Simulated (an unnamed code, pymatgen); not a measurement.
**CaFeHIr: diffraction from a script**

Aim: the powder lines of CaFeHIr, from the structure by a short script. The structure is made up (other elements in a known structure type) and was relaxed with DFT (PBEsol) in that symmetry; it need not be stable.

Library: pymatgen 2026.9.24; kinematic powder neutron diffraction, constant wavelength, bound coherent scattering lengths of natural elements, Lorentz factor 1/(sin² θ cos θ), nuclear scattering alone.

## Run 1: neutrons of λ = 1.594 Å (absorption by Ir left out)

File sample.cif:

```cif
data_sample
_cell_length_a 3.91761
_cell_length_b 3.91761
_cell_length_c 4.55385
_cell_angle_alpha 90.0000
_cell_angle_beta 90.0000
_cell_angle_gamma 120.0000
_space_group_name_H-M_alt 'P3m1'
_space_group_IT_number 156
loop_
_space_group_symop_operation_xyz
  'x,y,z'
  '-y,x-y,z'
  '-x+y,-x,z'
  '-y,-x,z'
  '-x+y,y,z'
  'x,x-y,z'
loop_
_atom_site_label
_atom_site_type_symbol
_atom_site_fract_x
_atom_site_fract_y
_atom_site_fract_z
_atom_site_occupancy
  Ir1 Ir 0.000000 0.000000 0.51120 1
  Fe1 Fe 0.333333 0.666667 0.57535 1
  Ca1 Ca 0.666667 0.333333 0.03669 1
  H1 H 0.333333 0.666667 0.91187 1
```

File run.py:

```python
from pymatgen.analysis.diffraction.neutron import NDCalculator
from pymatgen.core import Structure

s = Structure.from_file("sample.cif")
print(s.composition.formula, "|", len(s), "sites | density %.3f g/cm^3" % s.density)
calc = NDCalculator(wavelength=1.594)
pat = calc.get_pattern(s, two_theta_range=(0, 65))
rows = sorted(zip(pat.y, pat.x, pat.d_hkls, pat.hkls), key=lambda r: -r[0])[:25]
print("the strongest lines\n     I   2theta       d  hkl")
for i, tt, d, hkls in rows:
    print("%6.1f %8.3f %7.4f  " % (i, tt, d) + " ".join("(" + " ".join(map(str, h["hkl"])) + ")x%d" % h["multiplicity"] for h in hkls))
```

```console
$ python run.py
```

```text
Ca1 Fe1 H1 Ir1 | 4 sites | density 7.933 g/cm^3
the strongest lines
     I   2theta       d  hkl
 100.0   34.068  2.7207  (1 0 -1 1)x12
  73.8   64.922  1.4849  (2 -1 -1 2)x12
  57.4   52.581  1.7994  (2 -1 -1 1)x12
  55.8   20.159  4.5538  (0 0 0 1)x2
  47.0   48.018  1.9588  (2 -1 -1 0)x6
  37.7   60.181  1.5897  (2 0 -2 1)x12
  26.1   40.979  2.2769  (0 0 0 2)x2
  25.4   49.865  1.8906  (1 0 -1 2)x12
   9.0   27.173  3.3927  (1 0 -1 0)x6
   2.5   56.046  1.6964  (2 0 -2 0)x6
   1.9   63.343  1.5179  (0 0 0 3)x2
```

Time and hardware: 1.2 s on 4 threads of Arm Neoverse V2, on a shared host, peak memory 0.16 GiB.

11 lines are printed; the strongest is 101 at 34.07° (d = 2.721 Å).

**Reading.** The cell of run 1 is trigonal, P3m1. In the true structure no condition holds for general hkl: the lattice is primitive. The space group sets no further condition on zones or rows. Absences alone leave P3, P-3, P312, P321, P3m1, P31m, P-31m, P-3m1, P6, P-6, P6/m, P622, P6mm, P-6m2, P-62m and P6/mmm; intensities must choose among them. pymatgen writes hexagonal indices with four numbers and prints one member of each family of equal d, which need not be the member that the centring allows; its multiplicities count absent members too.

[Logs are printed without paths, hosts, clocks, repeated set-up lines and the standing remarks that a program may print on its own settings, such as how far it seeks lower states.]

[A formula made up here can match a known compound.]
